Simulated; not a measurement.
Entries from a set of simulations; values are calculated unless marked as measured.

**Mo2NOS MXene bilayer (like faces together) in a perpendicular field**

The cell holds 10 atoms: 2 S, 4 Mo, 2 N and 2 O. Its edges and angles: a = 2.912 Å, b = 2.912 Å, c = 31.395 Å, α = 90.0°, β = 90.0°, γ = 120.0°. Regions: layer 1: Mo2NOS MXene, 5 atoms (1 S, 2 Mo, 1 N and 1 O); layer 2: Mo2NOS MXene, 5 atoms (1 S, 2 Mo, 1 N and 1 O). Vacuum lies along c.

```
method                                        : plane-wave DFT, PBEsol-D3(BJ), built-in PAW (and 2 further levels or steps)
program                                       : unnamed code
settings of one run                           : cutoff 420 eV, 18×18×1 k-mesh, smearing width 0.02585 eV, 2 layers, stack Mo2NOS MXene bilayer (like faces together)
cost                                          : 11 runs, 7.4 min in all on 4 threads of Intel Xeon Platinum 8488C (Sapphire Rapids), shared host (the runs of this entry)
notes                                         : The program’s warnings: xc potential rough in thin density. The first relaxation ran with spin and lost its moment, and the later runs have none; other magnetic states were not tried. Spin-orbit coupling is left out, which matters for the bands of elements this heavy. The MXene’s terminations sit over the metal atoms of its far layer; the site over carbon or nitrogen, which some compounds prefer, was not run.
gap without field                             : none
work function, upper face                     : 5.04 eV
equivalent conductor thickness, atoms held    : 15.5 Å
equivalent conductor thickness, atoms relaxed : 15.5 Å
```

The induced dipole equals that of a perfect conductor 15.52 Å thick, while the outer atoms lie 13.39 Å apart. There is no gap over 0.03 eV, with or without the field.

[Logs are printed without paths, hosts, clocks, repeated set-up lines and the standing remarks that a program may print on its own settings, such as how far it seeks lower states.]

[Hosts, paths, dates, database ids (printed as entryN), source tags and the programs' standing remarks are cut or masked in the printed files.]

[Maps of the electrostatic potential energy from the program leave out the sawtooth potential of an applied field or a dipole correction, so their vacuum need not be flat; planar profiles and work functions include it.]
